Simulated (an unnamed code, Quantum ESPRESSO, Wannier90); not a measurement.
# straight Ru chain, spacing 2.43 Å: Wannier functions and conductance, part 3 of 6

Wanted: localised orbitals and the quantum conductance of this wire: straight Ru chain, spacing 2.43 Å.

Quantum ESPRESSO 7.5 and Wannier90 3.1.0; plane-wave DFT, PBE, GBRV ultrasoft pseudopotentials; cross-check by the unnamed code with PAW datasets.

So far. Step 2 (SCF with pw.x): The run needed 21 iterations to bring the estimated error under 1e-07 Ry. Step 6 (Wannier functions and transport, with dis_win_max − E_F …): The outer window must hold at least num_wann states at every k: widen it, with enough bands computed to fill it.

## (7) Neighbour list from wannier90 -pp

Level of this step: maximally localised Wannier functions and ballistic conductance; plane-wave DFT, PBE, GBRV ultrasoft pseudopotentials (Wannier90).

The cure tried: a wider outer window, at both ends where needed.

The .win file sets projections and windows: states in the frozen window are kept exactly, the outer window gives room to disentangle.

Contents of wan.win:

```
num_wann = 9
num_bands = 37
num_iter = 200
num_print_cycles = 20
conv_tol = 1e-8
conv_window = 5
guiding_centres = true
dis_num_iter = 1500
dis_conv_tol = 1e-8
dis_win_min = -13.5209
dis_win_max = 17.4791
dis_froz_max = -1.0209
search_shells = 120
fermi_energy = -2.5209

transport = true
transport_mode = bulk
one_dim_axis = z
dist_cutoff = 16.91
dist_cutoff_mode = one_dim
tran_win_min = -4.0
tran_win_max = 2.0
tran_energy_step = 0.02

bands_plot = true
bands_num_points = 96
begin kpoint_path
G 0.0 0.0 0.0 Z 0.0 0.0 0.5
end kpoint_path

begin projections
Ru:s;p;d
end projections

begin unit_cell_cart
ang
  8.0000000000 0.0000000000 0.0000000000
  0.0000000000 8.0000000000 0.0000000000
  0.0000000000 0.0000000000 2.4300000000
end unit_cell_cart

begin atoms_frac
  Ru 0.0000000000 0.0000000000 0.0000000000
end atoms_frac

mp_grid = 1 1 14
begin kpoints
  0.0 0.0 0.0000000000
  0.0 0.0 0.0714285714
  0.0 0.0 0.1428571429
  0.0 0.0 0.2142857143
  0.0 0.0 0.2857142857
  0.0 0.0 0.3571428571
  0.0 0.0 0.4285714286
  0.0 0.0 0.5000000000
  0.0 0.0 0.5714285714
  0.0 0.0 0.6428571429
  0.0 0.0 0.7142857143
  0.0 0.0 0.7857142857
  0.0 0.0 0.8571428571
  0.0 0.0 0.9285714286
end kpoints
```

Run with:

```console
OMP_NUM_THREADS=1 wannier90.x -pp wan > wan.pp.log
```

The log of the run:

```text
[banner, memory and clock lines left out]
+---------------------------------------------------+
             |                                                   |
             |                   WANNIER90                       |
             |                                                   |
             +---------------------------------------------------+
             |                                                   |
             |        Welcome to the Maximally-Localized         |
             |        Generalized Wannier Functions code         |
             |                             |
             |                                                   |
             |                                                   |
             |  Wannier90 Developer Group:                       |
             |    Giovanni Pizzi    (EPFL)                       |
             |    Valerio Vitale    (Cambridge)                  |
             |    David Vanderbilt  (Rutgers University)         |
             |    Nicola Marzari    (EPFL)                       |
             |    Ivo Souza         (Universidad del Pais Vasco) |
             |    Arash A. Mostofi  (Imperial College London)    |
             |    Jonathan R. Yates (University of Oxford)       |
             |                                                   |
             |  For the full list of Wannier90 3.x authors,      |
             |  please check the code documentation and the      |
             |  README on the GitHub page of the code            |
             |                                                   |
             |                                                   |
             |                                                   |
             |  [ref] "Wannier90 as a community code:            |
             |        new features and applications",            |
             |        165902 (2020).                             |
             |            |
             |                                                   |
             |  in any publications arising from the use of      |
             |                                                   |
             |  [ref] "Maximally Localized Generalised Wannier   |
             |         Functions for Composite Energy Bands"     |
             |         N. Marzari and D. Vanderbilt              |
             |         Phys. Rev. B 56 12847 (1997)              |
             |                                                   |
             |  [ref] "Maximally Localized Wannier Functions     |
             |         for Entangled Energy Bands"               |
             |         I. Souza, N. Marzari and D. Vanderbilt    |
             |         Phys. Rev. B 65 035109 (2001)             |
             |                                                   |
             |                                                   |
             | Copyright (c) 1996-2020                           |
             |        The Wannier90 Developer Group and          |
             |        individual contributors                    |
             |                                                   |
             |      Release: 3.1.0        5th March    2020      |
             |                                                   |
             | This program is free software; you can            |
             | redistribute it and/or modify it under the terms  |
             | of the GNU General Public License as published by |
             | the Free Software Foundation; either version 2 of |
             | the License, or (at your option) any later version|
             |                                                   |
             | This program is distributed in the hope that it   |
             | will be useful, but WITHOUT ANY WARRANTY; without |
             | even the implied warranty of MERCHANTABILITY or   |
             | FITNESS FOR A PARTICULAR PURPOSE. See the GNU     |
             | General Public License for more details.          |
             |                                                   |
             | You should have received a copy of the GNU General|
             | Public License along with this program; if not,   |
             | write to the Free Software Foundation, Inc.,      |
             | 675 Mass Ave, Cambridge, MA 02139, USA.           |
             |                                                   |
             +---------------------------------------------------+
             +---------------------------------------------------+

 ******************************************************************************
 * -> Using CODATA 2006 constant values                                       *
 *    (                      *
 * -> Using Bohr value from CODATA                                            *
 ******************************************************************************

 Running in serial (with parallel executable)

                                    ------
                                    SYSTEM
                                    ------

                              Lattice Vectors (Ang)
                    a_1     8.000000   0.000000   0.000000
                    a_2     0.000000   8.000000   0.000000
                    a_3     0.000000   0.000000   2.430000

                   Unit Cell Volume:     155.52000  (Ang^3)

                        Reciprocal-Space Vectors (Ang^-1)
                    b_1     0.785398   0.000000   0.000000
                    b_2     0.000000   0.785398   0.000000
                    b_3     0.000000   0.000000   2.585673

 *----------------------------------------------------------------------------*
 |   Site       Fractional Coordinate          Cartesian Coordinate (Ang)     |
 +----------------------------------------------------------------------------+
 | Ru   1   0.00000   0.00000   0.00000   |    0.00000   0.00000   0.00000    |
 *----------------------------------------------------------------------------*
                                ------------
                                K-POINT GRID
                                ------------

             Grid size =  1 x  1 x 14      Total points =   14

 *---------------------------------- MAIN ------------------------------------*
 |  Number of Wannier Functions               :                 9             |
 |  Number of Objective Wannier Functions     :                 9             |
 |  Number of input Bloch states              :                37             |
 |  Output verbosity (1=low, 5=high)          :                 1             |
[...]
|  Write on-site energies <0n|H|0n> to file  :                 F             |
 |  Use guiding centre to control phases      :                 T             |
 |  Use phases for initial projections        :                 F             |
 |  Iterations before starting guiding centres:                 0             |
 |  Iterations between using guiding centres  :                 1             |
 *----------------------------------------------------------------------------*
 *------------------------------- DISENTANGLE --------------------------------*
 |  Using band disentanglement                :                 T             |
 |  Total number of iterations                :              1500             |
 |  Mixing ratio                              :             0.500             |
 |  Convergence tolerence                     :         1.000E-08             |
 |  Convergence window                        :                 3             |
 *----------------------------------------------------------------------------*
 *-------------------------------- PLOTTING ----------------------------------*
 |  Plotting interpolated bandstructure       :                 T             |
 |   Number of K-path sections                :                 1             |
 |   Divisions along first K-path section     :                96             |
 |   Output format                            :           gnuplot             |
 |   Output mode                              :               s-k             |
 *----------------------------------------------------------------------------*
 |   K-space path sections:                                                   |
 |    From: G       0.000  0.000  0.000     To: Z       0.000  0.000  0.500   |
 *----------------------------------------------------------------------------*
 *------------------------------- TRANSPORT ----------------------------------*
 |  Transport mode                            :              bulk             |
 |   Hamiltonian from external files          :                 F             |
 |   System extended in                       :                 z             |
 |   Centre of the unit cell to which WF are translated (fract. coords):      |
 |                                       0.000000,    0.000000,    0.000000   |
 |  Fermi energy (eV)                         :            -2.521             |
 *----------------------------------------------------------------------------*

 *---------------------------------- K-MESH ----------------------------------*
 +----------------------------------------------------------------------------+
 |                    Distance to Nearest-Neighbour Shells                    |
 |                    ------------------------------------                    |
 |          Shell             Distance (Ang^-1)          Multiplicity         |
 |          -----             -----------------          ------------         |
 |             1                   0.184691                      2            |
 |             2                   0.369382                      2            |
 |             3                   0.554073                      2            |
 |             4                   0.738764                      2            |
 |             5                   0.785398                      4            |
 |             6                   0.806822                      8            |
 |             7                   0.867925                      8            |
 |             8                   0.923455                      2            |
 |             9                   0.961170                      8            |
 |            10                   1.078250                      8            |
 |            11                   1.108146                      2            |
 |            12                   1.110721                      4            |
 |            13                   1.125971                      8            |
 |            14                   1.170531                      8            |
 |            15                   1.212278                      8            |
 |            16                   1.241248                      8            |
[...]
|           113                   2.988557                     16            |
 |           114                   2.993781                      8            |
 |           115                   3.010349                      8            |
 |           116                   3.025410                      8            |
 |           117                   3.040895                     16            |
 |           118                   3.057646                      8            |
 |           119                   3.095089                     16            |
 |           120                   3.111117                      8            |
 +----------------------------------------------------------------------------+
 | The b-vectors are chosen automatically                                     |
 | The following shells are used:   1,  5                                     |
 +----------------------------------------------------------------------------+
 |                        Shell   # Nearest-Neighbours                        |
 |                        -----   --------------------                        |
 |                          1               2                                 |
 |                          5               4                                 |
 +----------------------------------------------------------------------------+
 | Completeness relation is fully satisfied [Eq. (B1), PRB 56, 12847 (1997)]  |
 +----------------------------------------------------------------------------+
 |                  b_k Vectors (Ang^-1) and Weights (Ang^2)                  |
 |                  ----------------------------------------                  |
 |            No.         b_k(x)      b_k(y)      b_k(z)        w_b           |
 |            ---        --------------------------------     --------        |
 |             1         0.000000    0.000000    0.184691    14.658141        |
 |             2         0.000000    0.000000   -0.184691    14.658141        |
 |             3         0.785398    0.000000    0.000000     0.810569        |
 |             4         0.000000    0.785398    0.000000     0.810569        |
 |             5         0.000000   -0.785398    0.000000     0.810569        |
 |             6        -0.785398    0.000000    0.000000     0.810569        |
 +----------------------------------------------------------------------------+
 |                           b_k Directions (Ang^-1)                          |
 |                           -----------------------                          |
 |            No.           x           y           z                         |
 |            ---        --------------------------------                     |
 |             1         0.000000    0.000000    0.184691                     |
 |             2         0.785398    0.000000    0.000000                     |
 |             3         0.000000    0.785398    0.000000                     |
 +----------------------------------------------------------------------------+

 *============================================================================*

 Starting a new Wannier90 calculation ...

 Exiting... wan.nnkp written.
```

## (8) Overlaps and projections

pw2wannier90.x computes the overlaps between neighbouring k-points and the projections.

Contents of wan.p2w.in:

```
&inputpp
  prefix = 'nscf'
  outdir = './out'
  seedname = 'wan'
  write_mmn = .true.
  write_amn = .true.
  write_unk = .false.
/
```

Run with:

```console
OMP_NUM_THREADS=1 mpirun -n 4 pw2wannier90.x -in wan.p2w.in > wan.p2w.out
```

The log of the run:

```text
[banner, memory and clock lines left out]
Program PW2WANNIER v.7.5 starts
[citation notice left out]

[...]
Reading nscf_save data

     ./out/nscf.save/

[...]
negative rho (up, down):  6.952E-02 0.000E+00
     Reading collected, re-writing distributed wavefunctions

      Spin CASE ( default = unpolarized )

  Wannier mode is: standalone

  -----------------
  *** Reading nnkp
  -----------------

  Checking info from wannier.nnkp file

  - Real lattice is ok
  - Reciprocal lattice is ok
  - K-points are ok
  - Number of wannier functions is ok (  9)
  - All guiding functions are given

  Projections:
    0.000000    0.000000    0.000000  0  1  1    1.000000
    0.000000    0.000000    0.000000  1  1  1    1.000000
    0.000000    0.000000    0.000000  1  2  1    1.000000
    0.000000    0.000000    0.000000  1  3  1    1.000000
    0.000000    0.000000    0.000000  2  1  1    1.000000
    0.000000    0.000000    0.000000  2  2  1    1.000000
    0.000000    0.000000    0.000000  2  3  1    1.000000
    0.000000    0.000000    0.000000  2  4  1    1.000000
    0.000000    0.000000    0.000000  2  5  1    1.000000

  Reading data about k-point neighbours

  All neighbours are found

  Opening pp-files

  *** Compute  A projections

  Number of local k points =       14
       1       2       3       4       5       6       7       8       9      10
      11      12      13      14
  AMN calculated

  ---------------
  *** Compute  M
  ---------------

  Number of local k points =       14
       1       2       3       4       5       6       7       8       9      10
      11      12      13      14
  MMN calculated

  *** Orbital terms are not computed

  *** SHC terms are not computed

  ----------------
  *** Write bands
  ----------------

  *** Plot info is not printed

  *** Parity info is not printed

  ------------
  *** Stop pp
  ------------

     Internal routines:
```

(Continued in part 4 of 6.)

[Logs are printed without paths, hosts, clocks, repeated set-up lines and the standing remarks that a program may print on its own settings, such as how far it seeks lower states.]

[Hosts, paths, dates, database ids (printed as entryN), source tags and the programs' standing remarks are cut or masked in the printed files.]

[Maps of the electrostatic potential energy from the unnamed code leave out the sawtooth potential of an applied field or a dipole correction, so their vacuum need not be flat; planar profiles and work functions include it.]
